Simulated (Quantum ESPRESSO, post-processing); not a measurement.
# 2H-MoSe2, 2 layers, AA' stacking: a series in biaxial strain, part 7 of 7

Aim: how the results for 2H-MoSe2, 2 layers, AA' stacking change with biaxial strain.

Quantum ESPRESSO 7.5; plane-wave DFT, PBE, GBRV ultrasoft pseudopotentials.

So far. Step 11 (Relaxation with pw.x, 4 %): The relaxation lowers the energy by 10 meV an atom.

### Step 12. Self-consistent run, 4 %

Level of this step: plane-wave DFT, PBE, GBRV ultrasoft pseudopotentials (Quantum ESPRESSO 7.5).

m8.scf.in reads:

```
&control
  prefix = 'm8.scf'
  outdir = './out'
  pseudo_dir = './pseudo'
  calculation = 'scf'
  tprnfor = .true.
/
&system
  ibrav = 0
  nat = 6
  ntyp = 2
  ecutwfc = 40
  ecutrho = 200
  occupations = 'smearing'
  smearing = 'fd'
  degauss = 0.002
  nbnd = 30
/
&electrons
  conv_thr = 1e-09
  mixing_beta = 0.4
  electron_maxstep = 120
  mixing_mode = 'plain'
/
ATOMIC_SPECIES
  Se  78.9710  se_pbe_v1.uspp.F.UPF
  Mo  95.9500  mo_pbe_v1.uspp.F.UPF
CELL_PARAMETERS angstrom
  3.41313384776000 0.00000000000000 0.00000000000000
  -1.70656692440000 2.95586061888000 0.00000000000000
  0.00000000000000 0.00000000000000 25.26212734700000
ATOMIC_POSITIONS crystal
  Se  0.333333333300 0.666666666700 0.310332012600
  Mo  0.000000000000 0.000000000000 0.374865512500
  Se  0.333333333300 0.666666666700 0.439390051100
  Se  0.000000000000 0.000000000000 0.560609948900
  Mo  0.333333333300 0.666666666700 0.625134487500
  Se  0.000000000000 0.000000000000 0.689667987400
K_POINTS automatic
  12 12 1 0 0 0
```

Started as:

```
OMP_NUM_THREADS=1 mpirun -n 4 pw.x -nk 4 -in m8.scf.in > m8.scf.out
```

The log of the run:

```text
[banner, memory and clock lines left out]
Program PWSCF v.7.5 starts
[...]
Message from routine setup:
[...]
number of electrons       =        52.00
     number of Kohn-Sham states=           30
     kinetic-energy cutoff     =      40.0000  Ry
     charge density cutoff     =     200.0000  Ry
[...]
number of k points=    19  Fermi-Dirac smearing, width (Ry)=  0.0020
[...]
Dense  grid:    82337 G-vectors     FFT dimensions: (  30,  30, 216)
[...]
negative rho (up, down):  3.093E-03 0.000E+00
     Starting wfcs are   42 randomized atomic wfcs
[...]
negative rho (up, down):  3.156E-03 0.000E+00
[...]
estimated scf accuracy    <       0.26549410 Ry
[...]
negative rho (up, down):  3.111E-03 0.000E+00
[...]
estimated scf accuracy    <       0.40730437 Ry
[...]
negative rho (up, down):  3.118E-03 0.000E+00
[...]
estimated scf accuracy    <       0.01553337 Ry
[...]
negative rho (up, down):  3.135E-03 0.000E+00
[...]
estimated scf accuracy    <       0.07920791 Ry
[...]
negative rho (up, down):  3.145E-03 0.000E+00
[...]
estimated scf accuracy    <       0.02251372 Ry
[...]
negative rho (up, down):  3.133E-03 0.000E+00
[...]
estimated scf accuracy    <       0.01151680 Ry
[...]
negative rho (up, down):  3.129E-03 0.000E+00
[...]
estimated scf accuracy    <       0.00179954 Ry
[...]
negative rho (up, down):  3.130E-03 0.000E+00
[...]
estimated scf accuracy    <       0.00011931 Ry
[...]
negative rho (up, down):  3.131E-03 0.000E+00
[...]
estimated scf accuracy    <       0.00024556 Ry
[...]
negative rho (up, down):  3.132E-03 0.000E+00
[...]
estimated scf accuracy    <       0.00010454 Ry
[...]
negative rho (up, down):  3.132E-03 0.000E+00
[...]
estimated scf accuracy    <       0.00003021 Ry
[...]
negative rho (up, down):  3.131E-03 0.000E+00
[...]
estimated scf accuracy    <       0.00000143 Ry
[...]
negative rho (up, down):  3.131E-03 0.000E+00
[...]
estimated scf accuracy    <       0.00000019 Ry
[...]
negative rho (up, down):  3.131E-03 0.000E+00
[...]
estimated scf accuracy    <       0.00000015 Ry
[...]
negative rho (up, down):  3.131E-03 0.000E+00
[...]
estimated scf accuracy    <       0.00000006 Ry
[...]
negative rho (up, down):  3.131E-03 0.000E+00
[...]
estimated scf accuracy    <       0.00000001 Ry
[...]
negative rho (up, down):  3.131E-03 0.000E+00
[...]
estimated scf accuracy    <          1.5E-09 Ry
[...]
negative rho (up, down):  3.131E-03 0.000E+00
[...]
the Fermi energy is     2.8182 ev
!    total energy              =    -453.37671791 Ry
     estimated scf accuracy    <          2.1E-10 Ry
     smearing contrib. (-TS)   =      -0.00000002 Ry
     internal energy E=F+TS    =    -453.37671789 Ry
[...]
one-electron contribution =   -2308.72049054 Ry
     hartree contribution      =    1161.15348668 Ry
     xc contribution           =    -157.47702792 Ry
     ewald contribution        =     851.66731388 Ry
     convergence has been achieved in  18 iterations
     negative rho (up, down):  3.131E-03 0.000E+00
[...]
Total force =     0.007206     Total SCF correction =     0.000033
[...]
```

It took 59 s on 4 MPI ranks of Arm Neoverse V1, shared host; peak memory 0.63 GiB; 4 min of CPU time.

Numbers from this step:

| Property | Result |
| --- | --- |
| free energy | -6168.5045 eV |
| Fermi energy | 2.818 eV |
| valence top, on the run's zero | 2.530 eV |
| conduction bottom, on the run's zero | 3.144 eV |
| gap by band count | 0.6135 eV |

### Step 13. The series side by side

The series in one table, energies over the lowest:

```
biaxial strain  energy (eV)  gap along the path (eV)  upper vacuum level over the valence top of the mesh (eV)  lower vacuum level over that top (eV)
          -4 %       0.2865                    1.081                                                     5.068                                  5.068
          -3 %       0.1580                    1.143                                                     5.107                                  5.107
          -2 %       0.0689                    1.202                                                     5.149                                  5.149
          -1 %       0.0173                    1.181                                                     5.117                                  5.117
           0 %       0.0000                    1.155                                                     5.079                                  5.079
           1 %       0.0155                    1.129                                                     5.047                                  5.047
           2 %       0.0618                   0.9648                                                     4.993                                  4.993
           3 %       0.1372                   0.7819                                                     4.951                                  4.951
           4 %       0.2400                   0.6134                                                     4.919                                  4.919
```

### Step 14. By hand

A parabola through the energies within ±2 % has E = 163.37 eV × ε² -0.160 eV × ε; for the curvature, over A = 9.328 Å² this is 163.37 × 1/9.328 × 16.02 = 281 N/m.

### Step 15. What came out

```
C11 + C12                                                               : 281 N/m
gap along the path, at -4 % and at 4 %                                  : 1.08, 0.61 eV
upper vacuum level over the valence top of the mesh, at -4 % and at 4 % : 5.07, 4.92 eV
lower vacuum level over that top, at -4 % and at 4 %                    : 5.07, 4.92 eV
```

The series holds 9 members; C11 + C12: 281 N/m (PBE, GBRV ultrasoft; energies at PBE-D3(BJ), GBRV ultrasoft). The energy is lowest near zero strain. From -4 % to 4 % the gap along the path goes from 1.08 to 0.61 eV by way of 1.20 at -2 %. From -4 % to 4 % the upper vacuum level over the valence top of the mesh goes from 5.07 to 4.92 eV by way of 5.15 at -2 %. From -4 % to 4 % the lower vacuum level over that top goes from 5.07 to 4.92 eV by way of 5.15 at -2 %. Semilocal gaps are too small; the 1×1 cell can't ripple over many cells under compression as a free sheet would. No spin-orbit coupling.

[Logs are printed without paths, hosts, clocks, repeated set-up lines and the standing remarks that a program may print on its own settings, such as how far it seeks lower states.]

[Hosts, paths, dates, database ids (printed as entryN), source tags and the programs' standing remarks are cut or masked in the printed files.]

[Maps of the electrostatic potential energy from the unnamed code leave out the sawtooth potential of an applied field or a dipole correction, so their vacuum need not be flat; planar profiles and work functions include it.]
